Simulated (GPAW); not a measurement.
Computed results, one entry a study.

```
Geometry or basis: what sets the conductance of a Ga chain with an S atom bridgi
1.0
     9.00000    0.00000    0.00000
     0.00000    9.00000    0.00000
     0.00000    0.00000   30.80000
Ga S
12 1
Direct
  0.50000 0.50000 0.04140
  0.50000 0.50000 0.12419
  0.50000 0.50000 0.20698
  0.50000 0.50000 0.28977
  0.50000 0.50000 0.37256
  0.34892 0.50000 0.45064
  0.34892 0.50000 0.54936
  0.50000 0.50000 0.62744
  0.50000 0.50000 0.71023
  0.50000 0.50000 0.79302
  0.50000 0.50000 0.87581
  0.50000 0.50000 0.95860
  0.54741 0.50000 0.50000
# method: GPAW LCAO, PAW setups; Landauer transmission from Green's functions with principal layers (ASE), zero bias (and 2 further levels or steps)
# program: GPAW 26.7.0
# settings of one run: DZP basis, PBE, grid spacing 0.2 Å, smearing width 0.1 eV, energies (-2, 2, 0.025) eV, broadening 0.0001 eV, 1×1×3 SCF mesh, 15 k-points along the leads, period 7.65 Å, temperature 300 K, bias (0.1, 0.2, 0.5, 1, 1.5, 2) V
# cost: 7 runs, 17 min in all on 1 thread of Arm Neoverse V1, shared host (the runs of this entry)
# notes: The leads kept an estimated spacing and the cell its length, so the junction may be under some tension or compression. The geometry comes from the orbital basis, which tends to overbind, and kept the symmetry of the start, so a structure of lower symmetry may lie lower. The currents use the zero-bias T(E) throughout, which holds only while the bias is small against the distance to the nearest feature.
# conductance: 0.499 G₀
# transmission at the Fermi level, mean of the spins: 0.505
# thermopower: -17.0 μV/K
# open channels of the lead there: 3
```

[Logs are printed without paths, hosts, clocks, repeated set-up lines and the standing remarks that a program may print on its own settings, such as how far it seeks lower states.]

[Hosts, paths, dates, database ids (printed as entryN), source tags and the programs' standing remarks are cut or masked in the printed files.]
